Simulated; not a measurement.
# C2H4 on Mg(0001), hcp start, 2x2 cell: work function, bands and core levels

What would XPS and UPS show for C2H4 on Mg(0001), hcp start, 2x2 cell?

Calculated with an electronic-structure code; DFT, PBE, plane-wave PAW, default files, scalar-relativistic.

This is a report of a sequence of runs, with most program output left out.

## Step 1: Set-up

The cell holds 4 atoms: 4 Mg. Its edges and angles: a = 3.190 Å, b = 3.190 Å, c = 22.785 Å, α = 90.0°, β = 90.0°, γ = 60.0°. It derives from Mg. Vacuum lies along c.

## Step 2: The clean face

The clean face is the reference for what the added atoms change.

input.yaml reads:

```yaml
crystal:
  lattice:
    - [3.19, 0.0, 0.0]
    - [1.595, 2.7626210381, 0.0]
    - [0.0, 0.0, 22.785]
  atoms:
    - { symbol: Mg, position: [0.0, 0.0, 0.670836076] }
    - { symbol: Mg, position: [0.666666667, 0.666666667, 0.556945359] }
    - { symbol: Mg, position: [0.0, 0.0, 0.443054641] }
    - { symbol: Mg, position: [0.666666667, 0.666666667, 0.329163924] }
kpoints:
  mp_grid: { grid: [18, 18, 1] }
scf:
  occupations: { method: fermi_dirac, width: 0.05 }
  n_extra_bands: 12
hamiltonian:
  xc: pbe
  pseudopotentials: { kind: paw }
output:
  forces: true
  write_potential: true
  volumetric_format: []
  dos:
    projected: true
    de: 0.05
    e_range: [-30, 12]
    method: { smearing: { sigma: 0.1, scheme: gaussian } }
efield:
  axis: 3
  dipole_correction: true
relax:
  f_tol: 0.03
  max_steps: 50
  constraints: [{ sites: [2, 3] }]
```

The run is started by

```bash
$ dft run input.yaml --threads 8 --pin off --max-ram 20480MiB --backend cpu --events-out ev --progress --plain --runs-dir out
```

Elapsed: 4.5 s, on 8 threads of Intel Xeon at 2.60GHz (Ice Lake), shared host; peak memory 0.77 GiB; 24 s of CPU time.

Relaxation path:

| step | energy less that of the first step (eV) | largest force component (eV/Å) |
| --- | --- | --- |
| 1 | 0.0000 | 0.0497 |
| 2 | -0.0009 | 0.0137 |

The run keeps the 6 symmetry operations that it works with, so distortions that break them were not tested.

The atoms that moved most (Å):

| atom | dx | dy | dz | length |
| --- | --- | --- | --- | --- |
| Mg1 | 0.000 | 0.000 | 0.030 | 0.030 |

Final coordinates:

```cif
data_structure
_symmetry_space_group_name_H-M 'P 1'
_symmetry_Int_Tables_number 1
_cell_length_a 3.1900
_cell_length_b 3.1900
_cell_length_c 22.7850
_cell_angle_alpha 90.000
_cell_angle_beta 90.000
_cell_angle_gamma 60.000
_cell_volume 200.80
loop_
_atom_site_label
_atom_site_type_symbol
_atom_site_fract_x
_atom_site_fract_y
_atom_site_fract_z
_atom_site_occupancy
Mg1 Mg 0.00000 0.00000 0.67215 1
Mg2 Mg 0.66667 0.66667 0.55709 1
Mg3 Mg 0.00000 0.00000 0.44305 1
Mg4 Mg 0.66667 0.66667 0.32916 1
```

Numbers from this step:

| Property | Result |
| --- | --- |
| free energy | -7694.6103 eV |
| energy at zero smearing | -7694.6021 eV |
| smearing term TS | 0.01646 eV |
| Fermi energy | 0.5929 eV |
| symmetry operations | 6 |
| zero of energy | Fermi level |
| share of occupied states in no projected shell | 0.2668 of the occupied states in the window |
| DOS at the Fermi level | 2.031 states/eV/cell |
| work function, upper face | 3.757 eV |
| work function, lower face | 3.760 eV |

The DOS has structure finer than the step of the table below, so its rows give means over 0.5 eV, whole bins alone (the curve runs from -8.32 to 6.17 eV). Peaks (eV: height): total 2.27: 3.33, 2.67: 3.45, 3.38: 3.25, 4.17: 5.11, 4.47: 4.22, 4.78: 3.36, 5.38: 4.76; Mg 3s -4.33: 1.24, -3.62: 1.46, -2.83: 1.64, -2.02: 1.58, -1.62: 1.38, -1.23: 1.35, 0.88: 0.983; Mg 3p* 2.67: 3.15, 3.38: 2.97, 4.17: 4.78, 4.47: 4.08, 4.78: 3.26, 5.38: 4.57, 5.97: 4.23.

* holds the states left over by the projection beside any projected weight of its own. The DOS by E, zero at the Fermi level; means over each step; values in states/eV/cell:

| E (eV) | total | Mg 3s | Mg 3p* |
| --- | --- | --- | --- |
| -7.5 | 0 | 0 | 0 |
| -7.0 | 0.00147 | 0.00146 | 5.5e-6 |
| -6.5 | 0.253 | 0.252 | 0.00102 |
| -6.0 | 0.439 | 0.436 | 0.00288 |
| -5.5 | 0.739 | 0.730 | 0.00912 |
| -5.0 | 0.735 | 0.723 | 0.0129 |
| -4.5 | 0.942 | 0.912 | 0.0296 |
| -4.0 | 1.06 | 1.01 | 0.0487 |
| -3.5 | 1.23 | 1.15 | 0.0828 |
| -3.0 | 1.26 | 1.12 | 0.133 |
| -2.5 | 1.33 | 1.15 | 0.173 |
| -2.0 | 1.63 | 1.30 | 0.332 |
| -1.5 | 1.50 | 1.05 | 0.446 |
| -1.0 | 1.93 | 0.987 | 0.941 |
| -0.5 | 1.94 | 0.613 | 1.33 |
| 0.0 | 1.90 | 0.536 | 1.36 |
| 0.5 | 1.56 | 0.465 | 1.10 |
| 1.0 | 2.16 | 0.725 | 1.44 |
| 1.5 | 2.29 | 0.406 | 1.89 |
| 2.0 | 2.36 | 0.378 | 1.98 |
| 2.5 | 2.73 | 0.342 | 2.39 |
| 3.0 | 2.14 | 0.204 | 1.94 |
| 3.5 | 2.88 | 0.245 | 2.64 |
| 4.0 | 3.36 | 0.218 | 3.14 |
| 4.5 | 3.54 | 0.134 | 3.41 |
| 5.0 | 2.81 | 0.0767 | 2.73 |
| 5.5 | 3.78 | 0.159 | 3.62 |

Maxima picked by a test of local sharpness, so broad peaks and shoulders can be missing; peaks within 0.45 eV of a curve's cut are left out. Valence peaks, by row:

| photon energy (eV) | binding energy (eV) | height (% of the maximum within 13 eV) | main shell | its share (%) |
| --- | --- | --- | --- | --- |
| 21.2 | 3.55 | 79.18 | Mg 3s | 97.7 |
| 21.2 | 2.15 | 100 | Mg 3s | 93.45 |
| 21.2 | 1.2 | 92.49 | Mg 3s | 82.73 |
| 100 | 3.5 | 77.81 | Mg 3s | 96.03 |
| 100 | 2.15 | 100 | Mg 3s | 89.27 |
| 100 | 1.05 | 99.7 | Mg 3s | 68.32 |
| 400 | 3.55 | 80.06 | Mg 3s | 98.33 |
| 400 | 2.15 | 100 | Mg 3s | 95.18 |
| 1487 | 3.55 | 81.22 | Mg 3s | 99.47 |
| 1487 | 2.15 | 100 | Mg 3s | 98.46 |
| 9252 | 3.6 | 81.63 | Mg 3s | 99.91 |
| 9252 | 2.15 | 100 | Mg 3s | 99.72 |

From the Fermi level. The planar mean, electrostatic potential by z:

| z (Å) | planar mean, electrostatic potential (eV) |
| --- | --- |
| 0.0 | 3.76 |
| 0.5 | 3.76 |
| 1.0 | 3.76 |
| 1.5 | 3.76 |
| 2.0 | 3.76 |
| 2.5 | 3.76 |
| 3.0 | 3.76 |
| 3.5 | 3.76 |
| 4.0 | 3.75 |
| 4.5 | 3.71 |
| 5.0 | 3.61 |
| 5.5 | 3.31 |
| 6.0 | 2.47 |
| 6.5 | 0.284 |
| 7.0 | -5.27 |
| 7.5 | -11.7 |
| 8.0 | -5.12 |
| 8.5 | 0.186 |
| 9.0 | 0.584 |
| 9.5 | -3.55 |
| 10.0 | -11.4 |
| 10.5 | -6.86 |
| 11.0 | -0.309 |
| 11.5 | 0.865 |
| 12.0 | -2.20 |
| 12.5 | -10.4 |
| 13.0 | -8.68 |
| 13.5 | -1.04 |
| 14.0 | 0.994 |
| 14.5 | -0.962 |
| 15.0 | -8.52 |
| 15.5 | -10.6 |
| 16.0 | -2.49 |
| 16.5 | 1.33 |
| 17.0 | 2.88 |
| 17.5 | 3.46 |
| 18.0 | 3.66 |
| 18.5 | 3.73 |
| 19.0 | 3.75 |
| 19.5 | 3.75 |
| 20.0 | 3.76 |
| 20.5 | 3.76 |
| 21.0 | 3.76 |
| 21.5 | 3.76 |
| 22.0 | 3.76 |
| 22.5 | 3.76 |

The spectra weight each projected shell by its atomic cross section (Dirac–Hartree–Slater) and angular factor, for unpolarised light with the analyser at 54.7° from the beam. Broadening, on top of any smearing of the DOS itself: a Gaussian of 0.45 eV and a Lorentzian of 0.05 eV plus 0.08 times the binding energy (full widths), Fermi edge at 300 K. Each atom is damped by exp[−depth/(λ cos θ)], θ = 75° from the normal, λ from the universal curve. Curves are cut 10 eV under the photon energy, above any shell that the free atom's threshold puts out of reach, or at the lower edge of the window: 8.3 eV at 21.2 eV, 8.3 eV at 100 eV, 8.3 eV at 400 eV, 8.3 eV at 1486.7 eV and 8.3 eV at 9251.7 eV. Dipole terms alone, which is rough above 3 keV; no background, satellites or final-state effects.

Share of each shell in the spectrum's area (%), by photon energy:

| shell | 21.2 eV | 100 eV | 400 eV | 1486.7 eV | 9251.7 eV |
| --- | --- | --- | --- | --- | --- |
| Mg 3s | 89.6 | 83.2 | 92.3 | 97.5 | 99.5 |
| Mg 3p* | 10.4 | 16.8 | 7.7 | 2.5 | 0.5 |

Cross sections used, in Mb an electron:

| shell | 21.2 eV | 100 eV | 400 eV | 1486.7 eV | 9251.7 eV |
| --- | --- | --- | --- | --- | --- |
| Mg 3s | 0.12 | 0.029 | 0.0030 | 1.8e-4 | 1.4e-6 |
| Mg 3p* | 0.039 | 0.016 | 6.8e-4 | 1.3e-5 | 1.7e-8 |

At the Fermi level the DOS is 2.03 states/eV a cell.

## Step 3: Relaxing the atoms

System of this step: Mg8H2C. The cell holds 22 atoms: 4 H, 2 C and 16 Mg. Cell: a = 6.380 Å, b = 6.380 Å, c = 24.485 Å, α = 90.0°, β = 90.0°, γ = 60.0°. It derives from Mg. How the cell was made: adsorbate; added: C2H4; site: hcp; coverage 0.25 monolayer; cell: 2x2; on one face. Regions: ad, 6 atoms (4 H and 2 C); L1, 4 atoms (4 Mg); L2, 4 atoms (4 Mg); L3, 4 atoms (4 Mg); rest, 4 atoms (4 Mg). Vacuum lies along c.

The cut or typed positions aren't at rest, and spectra shift with geometry, so the relaxation comes first. 8 atoms are held to stand for the bulk. A dipole correction cancels the field between unlike faces.

input.yaml reads:

```yaml
crystal:
  lattice:
    - [6.38, 0.0, 0.0]
    - [3.19, 5.5252420761, 0.0]
    - [0.0, 0.0, 24.485]
  atoms:
    - { symbol: H, position: [0.055367454, 0.499841875, 0.693690014] }
    - { symbol: H, position: [0.221525731, 0.166824792, 0.693690014] }
    - { symbol: H, position: [0.447577616, 0.499841875, 0.693690014] }
    - { symbol: H, position: [0.614502208, 0.166824792, 0.693690014] }
    - { symbol: C, position: [0.223286663, 0.333333333, 0.683479681] }
    - { symbol: C, position: [0.447528432, 0.333333333, 0.683479681] }
    - { symbol: Mg, position: [0.0, 0.0, 0.624259751] }
    - { symbol: Mg, position: [0.5, 0.0, 0.624259751] }
    - { symbol: Mg, position: [0.0, 0.5, 0.624259751] }
    - { symbol: Mg, position: [0.5, 0.5, 0.624259751] }
    - { symbol: Mg, position: [0.833333333, 0.333333333, 0.518276496] }
    - { symbol: Mg, position: [0.333333333, 0.333333333, 0.518276496] }
    - { symbol: Mg, position: [0.833333333, 0.833333333, 0.518276496] }
    - { symbol: Mg, position: [0.333333333, 0.833333333, 0.518276496] }
    - { symbol: Mg, position: [0.0, 0.0, 0.412293241] }
    - { symbol: Mg, position: [0.5, 0.0, 0.412293241] }
    - { symbol: Mg, position: [0.0, 0.5, 0.412293241] }
    - { symbol: Mg, position: [0.5, 0.5, 0.412293241] }
    - { symbol: Mg, position: [0.833333333, 0.333333333, 0.306309986] }
    - { symbol: Mg, position: [0.333333333, 0.333333333, 0.306309986] }
    - { symbol: Mg, position: [0.833333333, 0.833333333, 0.306309986] }
    - { symbol: Mg, position: [0.333333333, 0.833333333, 0.306309986] }
kpoints:
  mp_grid: { grid: [6, 6, 1] }
scf:
  occupations: { method: fermi_dirac, width: 0.05 }
  n_extra_bands: 17
hamiltonian:
  xc: pbe
  pseudopotentials: { kind: paw }
output:
  forces: true
  write_potential: true
  volumetric_format: []
efield:
  axis: 3
  dipole_correction: true
relax:
  f_tol: 0.03
  max_steps: 45
  constraints: [{ sites: [14, 15, 16, 17, 18, 19, 20, 21] }]
```

It took 99 s on 8 threads; peak memory 3.8 GiB.

The steps of the relaxation:

| step | energy less that of the first step (eV) | largest force component (eV/Å) |
| --- | --- | --- |
| 1 | 0.0000 | 3.7317 |
| 2 | -1.2703 | 1.8412 |
| 3 | -1.9808 | 1.0372 |
| 4 | -2.1905 | 0.2541 |
| 5 | -2.2493 | 0.0770 |
| 6 | -2.2550 | 0.0640 |
| 7 | -2.2526 | 0.2299 |
| 8 | -2.2560 | 0.0209 |
| 9 | -2.2565 | 0.0073 |

Relaxation step 7 was tried and not accepted.

The atoms that moved most (Å):

| atom | dx | dy | dz | length |
| --- | --- | --- | --- | --- |
| H4 | -0.045 | -0.226 | 0.675 | 0.713 |
| H2 | 0.034 | -0.226 | 0.675 | 0.712 |
| H3 | -0.079 | -0.314 | 0.616 | 0.696 |
| H1 | 0.070 | -0.314 | 0.617 | 0.696 |
| C5 | -0.059 | -0.299 | 0.386 | 0.492 |
| C6 | 0.040 | -0.299 | 0.386 | 0.490 |
| Mg8 | 0.001 | 0.148 | 0.101 | 0.179 |
| Mg7 | 0.000 | -0.043 | -0.107 | 0.116 |

The relaxed structure:

```cif
data_structure
_symmetry_space_group_name_H-M 'P 1'
_symmetry_Int_Tables_number 1
_cell_length_a 6.3800
_cell_length_b 6.3800
_cell_length_c 24.4850
_cell_angle_alpha 90.000
_cell_angle_beta 90.000
_cell_angle_gamma 60.000
_cell_volume 863.12
loop_
_atom_site_label
_atom_site_type_symbol
_atom_site_fract_x
_atom_site_fract_y
_atom_site_fract_z
_atom_site_occupancy
H1 H 0.09480 0.44295 0.71889 1
H2 H 0.24731 0.12597 0.72125 1
H3 H 0.46362 0.44295 0.71885 1
H4 H 0.62792 0.12597 0.72125 1
C5 C 0.24112 0.27928 0.69924 1
C6 C 0.48082 0.27927 0.69923 1
Mg7 Mg 0.00391 0.99221 0.61987 1
Mg8 Mg 0.48679 0.02674 0.62838 1
Mg9 Mg 0.99394 0.49765 0.62545 1
Mg10 Mg 0.50890 0.49774 0.62541 1
Mg11 Mg 0.83432 0.33157 0.51852 1
Mg12 Mg 0.33199 0.33622 0.51882 1
Mg13 Mg 0.82968 0.83408 0.51752 1
Mg14 Mg 0.33631 0.83411 0.51751 1
Mg15 Mg 0.00000 0.00000 0.41229 1
Mg16 Mg 0.50000 0.00000 0.41229 1
Mg17 Mg 0.00000 0.50000 0.41229 1
Mg18 Mg 0.50000 0.50000 0.41229 1
Mg19 Mg 0.83333 0.33333 0.30631 1
Mg20 Mg 0.33333 0.33333 0.30631 1
Mg21 Mg 0.83333 0.83333 0.30631 1
Mg22 Mg 0.33333 0.83333 0.30631 1
```

Numbers from this step:

```yaml
free_energy: -31343.2345 eV
energy_at_zero_smearing: -31343.2010 eV
smearing_term_ts: 0.06688 eV
fermi_energy: 0.7108 eV
symmetry_operations: 1
work_function_upper_face: 3.429 eV
work_function_lower_face: 3.717 eV
```

The relaxation ends 103 meV an atom lower, with a largest force component of 0.0073 eV/Å on the free atoms. Between step 2 and this run (22 atoms) the value for the work function, upper face moves from 3.76 eV to 3.43 eV (-9 %).

## Step 4: Layer-resolved bands, DOS and potential

This is the main run. States are solved along the surface zone's path and weighed by where they lie along the normal, since photoemission sees the top layers. The cell holds 4 small cells, so the bands are unfolded.

input.yaml reads:

```yaml
crystal:
  lattice:
    - [6.38, 0.0, 0.0]
    - [3.19, 5.5252420761, 0.0]
    - [0.0, 0.0, 24.485]
  atoms:
    - { symbol: H, position: [0.094798783, 0.4429517228, 0.7188935624] }
    - { symbol: H, position: [0.2473125264, 0.1259692029, 0.72125192] }
    - { symbol: H, position: [0.463620736, 0.4429455673, 0.7188496572] }
    - { symbol: H, position: [0.6279186796, 0.1259650901, 0.7212468553] }
    - { symbol: C, position: [0.2411215258, 0.2792833642, 0.6992442927] }
    - { symbol: C, position: [0.4808184341, 0.2792672521, 0.6992339988] }
    - { symbol: Mg, position: [0.0039097717, -0.0077928886, 0.619872096] }
    - { symbol: Mg, position: [0.4867908996, 0.0267393986, 0.6283771516] }
    - { symbol: Mg, position: [-0.0060589831, 0.4976470754, 0.6254500374] }
    - { symbol: Mg, position: [0.5088955545, 0.4977383279, 0.6254115881] }
    - { symbol: Mg, position: [0.8343220442, 0.3315663773, 0.5185210451] }
    - { symbol: Mg, position: [0.3319854096, 0.3362171425, 0.518822455] }
    - { symbol: Mg, position: [0.8296802672, 0.8340822105, 0.5175171061] }
    - { symbol: Mg, position: [0.3363145255, 0.8341063354, 0.5175098636] }
    - { symbol: Mg, position: [0.0, 0.0, 0.412293241] }
    - { symbol: Mg, position: [0.5, 0.0, 0.412293241] }
    - { symbol: Mg, position: [0.0, 0.5, 0.412293241] }
    - { symbol: Mg, position: [0.5, 0.5, 0.412293241] }
    - { symbol: Mg, position: [0.833333333, 0.333333333, 0.306309986] }
    - { symbol: Mg, position: [0.333333333, 0.333333333, 0.306309986] }
    - { symbol: Mg, position: [0.833333333, 0.833333333, 0.306309986] }
    - { symbol: Mg, position: [0.333333333, 0.833333333, 0.306309986] }
kpoints:
  mp_grid: { grid: [6, 6, 1] }
scf:
  occupations: { method: fermi_dirac, width: 0.05 }
  n_extra_bands: 25
hamiltonian:
  xc: pbe
  pseudopotentials: { kind: paw }
output:
  forces: true
  write_potential: true
  volumetric_format: []
  dos:
    projected:
      site_lists:
        adsorbate: [0, 1, 2, 3, 4, 5]
        layer_1: [6, 7, 8, 9]
        layer_2: [10, 11, 12, 13]
        layer_3: [14, 15, 16, 17]
        other_layers: [18, 19, 20, 21]
    de: 0.05
    e_range: [-30, 12]
    method: { smearing: { sigma: 0.15, scheme: gaussian } }
  eigenstates:
    kpoints:
      - [0.33333333, -0.33333333, 0.0]
      - [0.25, -0.375, 0.0]
      - [0.16666667, -0.41666667, 0.0]
      - [0.08333333, -0.45833333, 0.0]
      - [0.0, 0.5, 0.0]
      - [-0.08333333, 0.45833333, 0.0]
      # [... 29 more points ...]
      - [0.25, 0.5, 0.0]
      - [0.29166667, -0.41666667, 0.0]
    e_range: [-8.0, 4.0]
    unfold:
      supercell_matrix: [[2, 0, 0], [0, 2, 0], [0, 0, 1]]
      layers:
        axis: 3
        edges: [0.142945, 0.428614, 0.428714, 0.572035, 0.572135, 0.884615]
efield:
  axis: 3
  dipole_correction: true
```

It took 56 s on 8 threads; peak memory 5.3 GiB.

Numbers from this step:

| Item | Value |
| --- | --- |
| Fermi energy | 0.7148 eV |
| share of occupied states in no projected shell | 0.1843 of the occupied states in the window |
| DOS at the Fermi level | 8.312 states/eV/cell |

A(k,E), total over k along the path and E. Zero: Fermi level.

Ten even steps from '_' (0.0 eV⁻¹) to '@' (4.6 eV⁻¹), each cell a mean:
```
----==::--++....--::::--==----::----==----....----::--**++--
..--==..**==..____::::::::::----::____--....--::::::------..
**++--%%++..::::____..::::::..____..::..::::::::------::--++
==::**++--____..::..________....::::__::::::..::....::::--++
__------....______..::::::::::::..____..++----__......----__
----++::__....________________________....--::::::::==++==::
@@@@==....__......________________....__..::::====--::..==%%
@@--......::..............____....__......::::........==++@@
::::::....__......::..____..........__....::--::--++++++**--
..--..::__..::________....________..........==++++--**##::__
__..--..::____......________..........__....::######==______
____::--....__........::::::::....____..::::--..____________
______--::..::____..______________......__::..______________
______..::..__..__....::::::::..........--::..______________
________..--......________________....::....________________
__________::--....::::______..::::__::::::__________________
__..........----::__..------::____----::____________________
____________..--::--::______..----::::......________________
______________..--....------::..--::________________________
________________..::++======++==....________________________
________________________..__________________________________
____________________________________________________________
```
Columns: k along the path (Å⁻¹) from 0 to 3.11; rows upwards: E (eV) from -7.7 to 3.7.

A(k,E), top over k along the path and E. Zero: Fermi level.

Ten even steps from '0' (0.02 eV⁻¹) to '9' (1.13 eV⁻¹), each cell a mean:
```
445334246555554456654114422564
245254112543236751142242223432
653841331046662102312322333335
525431113200012232013213112245
032211000134333310014340111220
233202210000000000121222234542
974221112100001112211324432149
542212121111111121222221112665
433121222221112211011243466445
241312200012210001111246646632
014120021100001111112235553000
001412111112222210022232100000
000232300100000001211200000000
000021021122222212213110000000
000013122100000012131100000000
000001422320001331322000000000
255555453024553115321122223332
311011345742123664434433322223
000000001124443111000000000000
222222334576667644322222222222
000000000000110000000000000000
322111111222222222222222222233
```
Columns: k along the path (Å⁻¹) from 0 to 3.11; rows upwards: E (eV) from -7.7 to 3.7.

A(k,E), middle over k along the path and E. Zero: Fermi level.

Ten even steps from '0' (0.00 eV⁻¹) to '9' (2.15 eV⁻¹), each cell a mean:
```
113213000000000000222002212322
123133000000000000021011011221
532440100000000000111111112124
313320001000000000021101001223
012300000001000100004220111220
225100000000000000010211122322
473100000000000001000212321034
931000000000000000001210000239
111000000100000000000121223363
120100100000000000000132215610
022010000000000000001116774000
002101000000111000011121000000
000211100000000000100110000000
000110010011111111101100000000
000011011000000001011100000000
000003101110000110013000000000
000000310002221001220000000000
000000031100000111200000000000
000000013101111132000000000000
000000000243334300000000000000
000000000000100000000000000000
000000000000000000000000000000
```
Columns: k along the path (Å⁻¹) from 0 to 3.11; rows upwards: E (eV) from -7.7 to 3.7.

A(k,E), bottom over k along the path and E. Zero: Fermi level.

Values in eV⁻¹, 12 rows by 16 columns, each cell a mean:
```
0.55 0.64 0.97 0.20 0.30 0.39 0.35 0.36 0.41 0.31 0.72 0.34 0.61 0.61 1.07 0.69
0.87 1.20 0.75 0.35 0.23 0.10 0.25 0.22 0.16 0.35 0.46 0.49 0.64 0.64 0.57 0.82
0.53 0.79 0.26 0.11 0.19 0.34 0.32 0.34 0.29 0.11 0.43 0.73 0.40 0.28 0.75 0.61
1.42 0.56 0.30 0.26 0.15 0.12 0.11 0.12 0.14 0.21 0.23 0.55 0.59 0.64 0.38 1.16
0.84 0.31 0.24 0.28 0.28 0.26 0.24 0.21 0.23 0.24 0.31 0.42 0.59 0.78 1.05 1.11
0.18 0.42 0.22 0.26 0.27 0.19 0.18 0.18 0.25 0.31 0.20 0.33 1.03 0.94 0.60 0.05
0.01 0.37 0.38 0.22 0.22 0.30 0.32 0.34 0.26 0.19 0.27 0.44 0.18 0.04 0.02 0.01
0.00 0.10 0.43 0.33 0.29 0.24 0.32 0.30 0.24 0.25 0.42 0.34 0.01 0.01 0.01 0.00
0.00 0.00 0.20 0.51 0.27 0.30 0.30 0.30 0.28 0.37 0.43 0.04 0.00 0.00 0.00 0.00
0.00 0.00 0.01 0.26 0.56 0.39 0.24 0.31 0.46 0.53 0.09 0.00 0.00 0.00 0.00 0.00
0.00 0.00 0.00 0.01 0.17 0.41 0.56 0.50 0.35 0.04 0.00 0.00 0.00 0.00 0.00 0.00
0.00 0.00 0.00 0.00 0.01 0.02 0.04 0.03 0.01 0.00 0.00 0.00 0.00 0.00 0.00 0.00
```
Columns: k along the path (Å⁻¹) from 0 to 3.11; rows upwards: E (eV) from -7.7 to 3.7.

[end of part 1 of 3]

[Logs are printed without paths, hosts, clocks, repeated set-up lines and the standing remarks that a program may print on its own settings, such as how far it seeks lower states.]

[Hosts, paths, dates, database ids (printed as entryN), source tags and the programs' standing remarks are cut or masked in the printed files.]

[Maps of the electrostatic potential energy from the program leave out the sawtooth potential of an applied field or a dipole correction, so their vacuum need not be flat; work functions include it.]
